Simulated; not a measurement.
**Decaying states in the gap of CsCu3SO**

Aim: relax a made-up compound, CsCu3SO, and see how good a tunnel barrier it would be. It is built by putting S for part of the O in the CsCu3O2 structure of space group P-3m1, with the volume rescaled by atomic radii. The parent structure comes from the Materials Project.

Method: LDA DFT, plane waves, PAW files, in the first sound run; inputs show where later runs differ.

The structure was built from a prototype and need not be the compound's stable phase.

### 1. The starting structure

The structure is trigonal, space group P3m1 (No. 156). The conventional cell has a = 5.225 Å, b = 5.225 Å, c = 5.643 Å, α = 90.00°, β = 90.00°, γ = 120.00°. Cs has 3 O at 3.46 Å and 3 S at 3.46 Å nearest. Nearest to Cu lie 1 O at 1.88 Å and 1 S at 1.88 Å. O has 3 Cu at 1.88 Å and 3 Cs at 3.46 Å nearest. S has 3 Cu at 1.88 Å and 3 Cs at 3.46 Å nearest. It derives from CsCu3O2. S for part of the O in the CsCu3O2 structure of space group P-3m1. Farther neighbours and most contacts between anions are not listed.

### 2. Relaxing the new crystal

The substituted atoms don't fit the parent's cell, so cell and atoms relax together. A small smearing keeps the run stable in case the gap closes on the way.

Contents of input.yaml:

```yaml
crystal:
  lattice:
    - [5.2245110674, 0.0, 0.0]
    - [-2.6122555337, 4.5245593067, 0.0]
    - [0.0, 0.0, 5.6425582117]
  atoms:
    - { symbol: Cs, position: [0.0, 0.0, 0.5] }
    - { symbol: Cu, position: [0.5, 0.5, 0.0] }
    - { symbol: Cu, position: [0.0, 0.5, 0.0] }
    - { symbol: Cu, position: [0.5, 0.0, 0.0] }
    - { symbol: O, position: [0.6666666667, 0.3333333333, 0.80114772] }
    - { symbol: S, position: [0.3333333333, 0.6666666667, 0.19885228] }
kpoints:
  mp_grid: { grid: [6, 6, 4] }
scf:
  occupations: { method: gaussian, width: 0.03 }
hamiltonian:
  xc: lda
output:
  forces: true
  stress: true
relax:
  f_tol: 0.02
  max_steps: 60
  cell: {}
```

Run with:

```sh
dft run input.yaml --threads 2 --pin off --max-ram 4096MiB --backend cpu --events-out ev --progress --plain --runs-dir out
```

Numbers of over 12 decimals in the logs are rounded to 6 here.

The log of the run:

```text
Engine: dft, aarch64-unknown-linux-gnu
Pseudopotentials: kind: paw
Pseudopotential: Cs, paw, valence charge 9, recommended cutoff 420 eV (normal), Cs.paw
Pseudopotential: Cu, paw, valence charge 19, recommended cutoff 420 eV (normal), Cu.paw
Pseudopotential: O, paw, valence charge 6, recommended cutoff 420 eV (normal), O.paw
Pseudopotential: S, paw, valence charge 6, recommended cutoff 420 eV (normal), S.paw
Functional definition: SPW92
  exchange = slater_x
  correlation = pw_c
Crystal: 6 atoms, lattice volume = 133.382 Å³
Basis set: ecut = 420 eV, 2593 PW (Γ)
Bands: 47, of which v1, the nominal top of the filled ones, is band 39 counted from 1 (38 counted from 0)
Symmetry: 6 space group operations
Space group: P3m1 (ITA 156), of the structure as read, at distance tolerance 5.1e-5 Å
k-points: 24 of 144 (time reversal used)
Non-local potential: Cs, projectors of the file, l = 0: 3, l = 1: 2, l = 2: 2, l = 3: 2
Non-local potential: Cu, projectors of the file, l = 0: 3, l = 1: 2, l = 2: 3, l = 3: 1
Non-local potential: O, projectors of the file, l = 0: 2, l = 1: 2, l = 2: 1
Non-local potential: S, projectors of the file, l = 0: 2, l = 1: 2, l = 2: 2
PAW form: soft (Blöchl's): semilocal exchange-correlation on the pseudo side does not see the compensation charge
PAW frozen core: Cs, regenerated for the run's functional, and the local potential with it (the file was generated under x = pbe(κ = 0.804, μ = 0.219515), c = pbe(β = 0.066725))
PAW frozen core: Cu, regenerated for the run's functional, and the local potential with it (the file was generated under x = pbe(κ = 0.804, μ = 0.219515), c = pbe(β = 0.066725))
PAW frozen core: O, regenerated for the run's functional, and the local potential with it (the file was generated under x = pbe(κ = 0.804, μ = 0.219515), c = pbe(β = 0.066725))
PAW frozen core: S, regenerated for the run's functional, and the local potential with it (the file was generated under x = pbe(κ = 0.804, μ = 0.219515), c = pbe(β = 0.066725))
PAW one-centre angular grid: Cs, 194 points (default); XC on 64 Gauss nodes
PAW one-centre angular grid: Cu, 590 points (default); XC on 64 Gauss nodes
PAW one-centre angular grid: O, 110 points (default); XC on 64 Gauss nodes
PAW one-centre angular grid: S, 110 points (default); XC on 64 Gauss nodes
Initial density: superposition of atomic densities (neutral atoms: chi_scale 0, normalization atom), corrected by the library's trained network
Initial wavefunctions: pseudopotential atomic-orbital guess
Functional: x = slater, c = lda
SCF iter   1: F=—  HF=-26596.553871 eV  |F-HF|=—  |Δ(HF+E_count)|=         —  Δρ=1.37e-2  dr2=1.72e-1  ethr=1.77e-3  ⟨swp⟩=7.0  Hψ=4683  notcnv=0  defer=1
preconditioner: auto → Resta (q_TF=auto, 2.495 Å⁻¹)  ε∞=6.9  [insulator: Δε(μ)=1.356 eV  Ē_g=9.703 eV  σ=0.030 eV  W_gap=1.00  n_scr=28 (ndim 8)  ℏωp=23.6 eV  f_vac=0.172  D(μ)=0.00/eV (n_scr^D=0)  ε∞_Penn≈6.9]
SCF iter   2: F=—  HF=-26596.526287 eV  |F-HF|=—  |Δ(HF+E_count)|=   2.76e-2  Δρ=8.51e-3  dr2=7.02e-2  ethr=2.21e-4  ⟨swp⟩=2.2  Hψ=2061  notcnv=0  defer=83
SCF iter   3: F=—  HF=-26596.509284 eV  |F-HF|=—  |Δ(HF+E_count)|=   1.70e-2  Δρ=3.43e-3  dr2=1.15e-2  ethr=9.00e-5  ⟨swp⟩=2.0  Hψ=1658  notcnv=0  defer=83
SCF iter   4: F=—  HF=-26596.506532 eV  |F-HF|=—  |Δ(HF+E_count)|=   2.75e-3  Δρ=1.26e-3  dr2=2.60e-3  ethr=1.47e-5  ⟨swp⟩=2.0  Hψ=1602  notcnv=0  defer=83
SCF iter   5: F=—  HF=-26596.505830 eV  |F-HF|=—  |Δ(HF+E_count)|=   7.02e-4  Δρ=3.93e-4  dr2=2.62e-4  ethr=3.33e-6  ⟨swp⟩=2.0  Hψ=1697  notcnv=0  defer=83
SCF iter   6: F=—  HF=-26596.505799 eV  |F-HF|=—  |Δ(HF+E_count)|=   3.12e-5  Δρ=1.01e-4  dr2=2.10e-5  ethr=3.36e-7  ⟨swp⟩=2.0  Hψ=1292  notcnv=0  defer=83
SCF iter   7: F=—  HF=-26596.505789 eV  |F-HF|=—  |Δ(HF+E_count)|=   9.97e-6  Δρ=4.03e-5  dr2=3.11e-6  ethr=2.70e-8  ⟨swp⟩=2.0  Hψ=1597  notcnv=0  defer=83
SCF iter   8: F=—  HF=-26596.505789 eV  |F-HF|=—  |Δ(HF+E_count)|=   6.28e-8  Δρ=1.43e-5  dr2=3.03e-7  ethr=3.98e-9  ⟨swp⟩=2.5  Hψ=1649  notcnv=0  defer=83
SCF iter   9: F=-26596.505789 eV  HF=-26596.505789 eV  |F-HF|=3.21e-8  |Δ(HF+E_count)|=   5.98e-9  Δρ=7.52e-6  dr2=6.73e-8  ethr=1.28e-10  ⟨swp⟩=4.0  Hψ=3758  notcnv=0
SCF 1 converged in 9 iterations: F = -26596.505789 eV  dr2 = 6.73e-8
  greatest PAW one-centre occupation: 1.000 electrons in one spin orbital (limit 2), on the Cu atom at site 2 (counted from 0), in its partial waves of l = 0
relax step   1: F+E_penalty+E_count = -26596.50578932 eV  Δ(F+E_penalty+E_count) = +0.000e0 eV  max|allowed force component| = 7.588e0 eV/Å  Δτ_max = 0.0000 Å  P = +7.784 GPa  Ω = 133.382 Å³  (9 SCF iters, dr2 threshold 1.00e-7 eV, accepted)
Crystal: 6 atoms, lattice volume = 133.376 Å³
Basis set: ecut = 420 eV, 2581 PW (Γ)
Initial density: handed on by an earlier stage of this run
Initial wavefunctions: those handed on with the density
iter 1 solved again at ethr=2.29e-4 eV; its pass at ethr=3.10e-3 eV (dr2=1.79e-1 eV) is discarded
SCF iter   1: F=—  HF=-26597.597055 eV  |F-HF|=—  |Δ(HF+E_count)|=         —  Δρ=1.22e-2  dr2=1.82e-1  ethr=2.29e-4  ⟨swp⟩=1.5  Hψ=5196  notcnv=0
preconditioner: auto → Resta (q_TF=auto, 2.495 Å⁻¹)  ε∞=7.0  [insulator: Δε(μ)=1.547 eV  Ē_g=9.614 eV  σ=0.030 eV  W_gap=1.00  n_scr=28 (ndim 8)  ℏωp=23.6 eV  f_vac=0.156  D(μ)=0.00/eV (n_scr^D=0)  ε∞_Penn≈7.0]
SCF iter   2: F=—  HF=-26597.565949 eV  |F-HF|=—  |Δ(HF+E_count)|=   3.11e-2  Δρ=8.65e-3  dr2=5.61e-2  ethr=2.29e-4  ⟨swp⟩=2.7  Hψ=1962  notcnv=0
SCF iter   3: F=—  HF=-26597.553458 eV  |F-HF|=—  |Δ(HF+E_count)|=   1.25e-2  Δρ=4.56e-3  dr2=2.34e-2  ethr=7.19e-5  ⟨swp⟩=2.0  Hψ=1934  notcnv=0  defer=82
SCF iter   4: F=—  HF=-26597.548745 eV  |F-HF|=—  |Δ(HF+E_count)|=   4.71e-3  Δρ=1.73e-3  dr2=4.12e-3  ethr=3.00e-5  ⟨swp⟩=2.2  Hψ=1525  notcnv=0  defer=82
SCF iter   5: F=—  HF=-26597.547902 eV  |F-HF|=—  |Δ(HF+E_count)|=   8.43e-4  Δρ=7.04e-4  dr2=8.41e-4  ethr=5.28e-6  ⟨swp⟩=2.0  Hψ=1664  notcnv=0  defer=82
SCF iter   6: F=—  HF=-26597.547720 eV  |F-HF|=—  |Δ(HF+E_count)|=   1.82e-4  Δρ=1.44e-4  dr2=6.23e-5  ethr=1.08e-6  ⟨swp⟩=2.0  Hψ=1614  notcnv=0  defer=82
SCF iter   7: F=—  HF=-26597.547711 eV  |F-HF|=—  |Δ(HF+E_count)|=   9.76e-6  Δρ=1.15e-4  dr2=1.82e-5  ethr=7.99e-8  ⟨swp⟩=2.0  Hψ=1422  notcnv=0  defer=82
SCF iter   8: F=—  HF=-26597.547710 eV  |F-HF|=—  |Δ(HF+E_count)|=   7.84e-7  Δρ=2.56e-5  dr2=6.87e-7  ethr=2.34e-8  ⟨swp⟩=2.0  Hψ=1620  notcnv=0  defer=82
SCF iter   9: F=-26597.547710 eV  HF=-26597.547710 eV  |F-HF|=3.51e-9  |Δ(HF+E_count)|=   1.13e-7  Δρ=1.16e-5  dr2=1.59e-7  ethr=7.69e-10  ⟨swp⟩=4.0  Hψ=3446  notcnv=0
[...]
SCF iter   4: F=—  HF=-26597.768498 eV  |F-HF|=—  |Δ(HF+E_count)|=   3.10e-3  Δρ=5.23e-4  dr2=5.56e-4  ethr=1.32e-5  ⟨swp⟩=2.0  Hψ=1819  notcnv=0
SCF iter   5: F=—  HF=-26597.768380 eV  |F-HF|=—  |Δ(HF+E_count)|=   1.18e-4  Δρ=1.49e-4  dr2=5.36e-5  ethr=7.13e-7  ⟨swp⟩=2.0  Hψ=1399  notcnv=0
SCF iter   6: F=—  HF=-26597.768379 eV  |F-HF|=—  |Δ(HF+E_count)|=   7.21e-7  Δρ=1.65e-4  dr2=3.21e-5  ethr=6.87e-8  ⟨swp⟩=2.0  Hψ=1735  notcnv=0
SCF iter   7: F=—  HF=-26597.768374 eV  |F-HF|=—  |Δ(HF+E_count)|=   5.12e-6  Δρ=4.62e-5  dr2=2.43e-6  ethr=4.12e-8  ⟨swp⟩=2.0  Hψ=1732  notcnv=0
SCF iter   8: F=-26597.768374 eV  HF=-26597.768374 eV  |F-HF|=1.33e-8  |Δ(HF+E_count)|=   3.54e-7  Δρ=8.95e-6  dr2=1.63e-7  ethr=7.69e-10  ⟨swp⟩=4.0  Hψ=3744  notcnv=0
SCF 3 converged in 8 iterations: F = -26597.768374 eV  dr2 = 1.63e-7
  greatest PAW one-centre occupation: 1.000 electrons in one spin orbital (limit 2), on the Cu atom at site 1 (counted from 0), in its partial waves of l = 0
relax step   3: F+E_penalty+E_count = -26597.76837419 eV  Δ(F+E_penalty+E_count) = -2.207e-1 eV  max|allowed force component| = 6.610e-1 eV/Å  Δτ_max = 0.0807 Å  P = -0.043 GPa  Ω = 132.180 Å³  energy of the carried Pulay correction = +1.210e-3 eV  (8 SCF iters, dr2 threshold 6.00e-7 eV, accepted)
[...]
relax step   4: F+E_penalty+E_count = -26597.79854758 eV  Δ(F+E_penalty+E_count) = -3.017e-2 eV  max|allowed force component| = 8.010e-2 eV/Å  Δτ_max = 0.0350 Å  P = -0.170 GPa  Ω = 130.341 Å³  energy of the carried Pulay correction = +3.083e-3 eV  (8 SCF iters, dr2 threshold 6.00e-7 eV, accepted)
[...]
relax step   5: F+E_penalty+E_count = -26597.80221375 eV  Δ(F+E_penalty+E_count) = -3.666e-3 eV  max|allowed force component| = 1.116e-1 eV/Å  Δτ_max = 0.0061 Å  P = -0.099 GPa  Ω = 129.832 Å³  energy of the carried Pulay correction = +3.606e-3 eV  (6 SCF iters, dr2 threshold 4.01e-7 eV, accepted)
[...]
relax step   6: F+E_penalty+E_count = -26597.80564642 eV  Δ(F+E_penalty+E_count) = -3.433e-3 eV  max|allowed force component| = 8.817e-2 eV/Å  Δτ_max = 0.0072 Å  P = +0.045 GPa  Ω = 129.568 Å³  energy of the carried Pulay correction = +3.879e-3 eV  (6 SCF iters, dr2 threshold 6.00e-7 eV, accepted)
[...]
relax step   7: F+E_penalty+E_count = -26597.80566227 eV  Δ(F+E_penalty+E_count) = -1.585e-5 eV  max|allowed force component| = 1.175e-2 eV/Å  Δτ_max = 0.0106 Å  P = -0.021 GPa  Ω = 130.214 Å³  energy of the carried Pulay correction = +3.213e-3 eV  (6 SCF iters, dr2 threshold 4.86e-7 eV, accepted)
[...]
relax step   8: F+E_penalty+E_count = -26597.80470270 eV  Δ(F+E_penalty+E_count) = +9.596e-4 eV  max|allowed force component| = 1.152e-2 eV/Å  Δτ_max = 0.0000 Å  P = -0.031 GPa  Ω = 130.214 Å³  stress off target by 7.13e-2 GPa  SCF on the basis re-selected at this cell (its energy is not comparable with the rows above)  (8 SCF iters)
[...]
relax step   9: F+E_penalty+E_count = -26597.80486726 eV  Δ(F+E_penalty+E_count) = -1.646e-4 eV  max|allowed force component| = 8.046e-3 eV/Å  Δτ_max = 0.0033 Å  P = +0.010 GPa  Ω = 130.329 Å³  energy of the carried Pulay correction = -1.165e-4 eV  (7 SCF iters, dr2 threshold 1.27e-8 eV, accepted)
iter 1 solved again at ethr=2.11e-7 eV; its pass at ethr=3.10e-3 eV (dr2=1.64e-4 eV) is discarded
SCF iter   1: F=—  HF=-26597.805059 eV  |F-HF|=—  |Δ(HF+E_count)|=         —  Δρ=4.93e-5  dr2=1.15e-7  ethr=2.11e-7  ⟨swp⟩=4.0  Hψ=7631  notcnv=0
eigensolver tolerance schedule: the retry pair's looser diagonalisation over-reported the residual by 1423.36 of it (diagonalisation noise at 0.11 of the residual, at the tolerance the schedule requests for it); recorded, not acted on — ethr = c·dr2/N_el stays at c = 1.0e-1
preconditioner: auto → Resta (q_TF=auto, 2.505 Å⁻¹)  ε∞=7.3  [insulator: Δε(μ)=1.392 eV  Ē_g=9.550 eV  σ=0.030 eV  W_gap=1.00  n_scr=28 (ndim 8)  ℏωp=23.9 eV  f_vac=0.155  D(μ)=0.00/eV (n_scr^D=0)  ε∞_Penn≈7.3]
SCF iter   2: F=—  HF=-26597.805085 eV  |F-HF|=—  |Δ(HF+E_count)|=   2.61e-5  Δρ=2.50e-5  dr2=3.25e-8  ethr=1.48e-10  ⟨swp⟩=2.0  Hψ=1836  notcnv=0
SCF iter   3: F=—  HF=-26597.805086 eV  |F-HF|=—  |Δ(HF+E_count)|=   1.06e-6  Δρ=4.03e-6  dr2=1.47e-8  ethr=4.16e-11  ⟨swp⟩=2.0  Hψ=1734  notcnv=0
SCF iter   4: F=—  HF=-26597.805086 eV  |F-HF|=—  |Δ(HF+E_count)|=  9.46e-11  Δρ=8.77e-7  dr2=7.30e-10  ethr=1.89e-11  ⟨swp⟩=2.0  Hψ=1752  notcnv=0
SCF iter   5: F=—  HF=-26597.805086 eV  |F-HF|=—  |Δ(HF+E_count)|=  1.46e-10  Δρ=3.58e-7  dr2=1.92e-10  ethr=1.00e-12  ⟨swp⟩=2.0  Hψ=1525  notcnv=0
SCF iter   6: F=-26597.805086 eV  HF=-26597.805086 eV  |F-HF|=2.18e-11  |Δ(HF+E_count)|=  6.55e-11  Δρ=1.66e-7  dr2=5.11e-11  ethr=1.00e-12  ⟨swp⟩=4.0  Hψ=3744  notcnv=0
SCF 10 converged in 6 iterations: F = -26597.805086 eV  dr2 = 5.11e-11
relax step  10: F+E_penalty+E_count = -26597.80508636 eV  Δ(F+E_penalty+E_count) = -2.191e-4 eV  max|allowed force component| = 7.902e-3 eV/Å  Δτ_max = 0.0000 Å  P = +0.011 GPa  Ω = 130.329 Å³  stress off target by 3.50e-2 GPa  SCF on the basis re-selected at this cell (its energy is not comparable with the rows above)  (6 SCF iters)
basis re-selected at this cell: Δ(F+E_penalty+E_count) = -2.191e-4 eV, ΔP = +0.001 GPa vs the last step (what re-selecting the basis moved, of the pressure what is left beyond the Pulay correction that the steps carried, after the strain that the cell walked since its last selection, with what the two solves' SCF thresholds leave and, on support functions, any second-order correction that the steps lacked; it is no m [...]
SCF converged after 6 iterations
Free energy (F): -26597.805086 eV
Harris-Foulkes:  -26597.805086 eV  (|F-HF|=2.18e-11)
Internal energy: -26597.805086 eV  (E = F + TS)
E sigma→0 (E₀):  -26597.805086 eV
Fermi energy:    7.616262 eV
--- Per-component energies (eV) ---
  E_band       = -1652.404289
  E_kinetic    = 1327.383000
  E_local      = -21830.668051  (includes V_loc(G=0)·N_el)
  E_nonlocal   = 1303.362948
  E_hartree    = 9815.556837
  E_xc         = -607.729540
  E_vxc        = -652.787464  (∫ρ·V_xc dr)
  E_paw        = -10403.821943  (= ΣΔE_a)
  E_vpaw       = -1430.811050  (= ΣTr[D̂ρ^β])
  E_aug_tail   = 0.003020  (compensation charges beyond the density's cutoff)
  E_ewald      = -6203.761013
  E_core_change = 1.869656  (= ΣΔE_core)
  E_smearing   = -0.000000  (= −TS)
  E_closure    = 0.000000  (closes the sum)
  Σ components = -26597.805086   (vs F -26597.805086, Δ=0.00e0)
--- Forces (eV/Å), atoms counted from 1 ---
  atom   1  Cs     0.00000000    -0.00000000     0.00178042
  atom   2  Cu    -0.00277923     0.00160459     0.00173498
  atom   3  Cu     0.00277923     0.00160459     0.00173498
  atom   4  Cu    -0.00000000    -0.00320918     0.00173498
  atom   5  O     -0.00000000     0.00000000    -0.00790065
  atom   6  S     -0.00000000     0.00000000     0.00092335
  max |Σ_I F_I| component: 8.04e-6 eV/Å
--- Stress (GPa, compression-positive) ---
       -0.001331       0.000000      -0.000000
        0.000000      -0.001331       0.000000
       -0.000000       0.000000       0.035041
  P = ⅓ Tr σ = 0.0108 GPa (0.108 kbar)
--- Relaxed structure (8 steps of the walk, 8 accepted, 2 SCFs on fresh bases) ---
  F+E_penalty+E_count = -26597.80508636 eV   max|allowed force component| = 7.902e-3 eV/Å   (the final SCF, on the basis selected at the relaxed cell)
  cell:  # Å, volume = 130.3290 Å³
    - [5.058639, 0, 1.1402099665197419e-17]
    - [-2.529320, 4.380910, -3.944644355009648e-18]
    - [1.2314455891975144e-17, 2.1904056238020566e-18, 5.880891]
  atoms:
    - { symbol: Cs, position: [7.057521109478207e-18, 1.67263223024844e-18, 0.538675] }
    - { symbol: Cu, position: [0.503623, 0.496377, -0.018623] }
    - { symbol: Cu, position: [-0.00724663, 0.496377, -0.018623] }
    - { symbol: Cu, position: [0.503623, 0.00724663, -0.018623] }
    - { symbol: O, position: [0.666667, 0.333333, 0.783810] }
    - { symbol: S, position: [0.333333, 0.666667, 0.233383] }
```

Elapsed: 71 s, on 2 threads of Arm Neoverse V2, shared host; peak memory 0.43 GiB.

The steps of the relaxation:

```tsv
step	energy less that of the first step (eV)	largest force component (eV/Å)	pressure (GPa)	volume (Å³)
1	0.0000	7.5885	7.78	133.38
2	-1.0419	2.6128	1.59	133.38
3	-1.2626	0.6610	-0.04	132.18
4	-1.2928	0.0801	-0.17	130.34
5	-1.2964	0.1116	-0.10	129.83
6	-1.2999	0.0882	0.04	129.57
7	-1.2999	0.0117	-0.02	130.21
8*	-1.2989	0.0115	-0.03	130.21
9	-1.2991	0.0080	0.01	130.33
10*	-1.2993	0.0079	0.01	130.33
```

Relaxation steps marked * repeat the geometry before them on a plane-wave basis chosen anew for their cell, so energy and pressure can jump there.

The run keeps the 6 symmetry operations that it works with, so distortions that break them were not tested.

```tsv
conventional cell, symmetrised	before	after	change
a (Å)	5.225	5.059	-3.2 %
b (Å)	5.225	5.059	-3.2 %
c (Å)	5.643	5.881	+4.2 %
volume (Å³/atom)	22.23	21.72	-2.3 %
```

The atoms that moved most (Å, as changes of fractional coordinates times the final cell):

```tsv
atom	dx	dy	dz	length
Cs1	0.000	0.000	0.227	0.227
S6	0.000	0.000	0.203	0.203
Cu3	-0.027	-0.016	-0.110	0.114
Cu2	0.027	-0.016	-0.110	0.114
Cu4	0.000	0.032	-0.110	0.114
O5	0.000	0.000	-0.102	0.102
```

The relaxed structure:

```cif
data_structure
_symmetry_space_group_name_H-M 'P 1'
_symmetry_Int_Tables_number 1
_cell_length_a 5.0586
_cell_length_b 5.0586
_cell_length_c 5.8809
_cell_angle_alpha 90.000
_cell_angle_beta 90.000
_cell_angle_gamma 120.000
_cell_volume 130.33
loop_
_atom_site_label
_atom_site_type_symbol
_atom_site_fract_x
_atom_site_fract_y
_atom_site_fract_z
_atom_site_occupancy
Cs1 Cs 0.00000 0.00000 0.53867 1
Cu2 Cu 0.50362 0.49638 0.98138 1
Cu3 Cu 0.99275 0.49638 0.98138 1
Cu4 Cu 0.50362 0.00725 0.98138 1
O5 O 0.66667 0.33333 0.78381 1
S6 S 0.33333 0.66667 0.23338 1
```

Numbers from this step:

```
free energy  : -26597.8051 eV
Fermi energy : 7.616 eV
pressure     : 0.01079 GPa
```

The largest force component on a free atom ends at 0.0079 eV/Å.

(Continued in part 2 of 3.)

[Logs are printed without paths, hosts, clocks, repeated set-up lines and the standing remarks that a program may print on its own settings, such as how far it seeks lower states.]

[Hosts, paths, dates, database ids (printed as entryN), source tags and the programs' standing remarks are cut or masked in the printed files.]
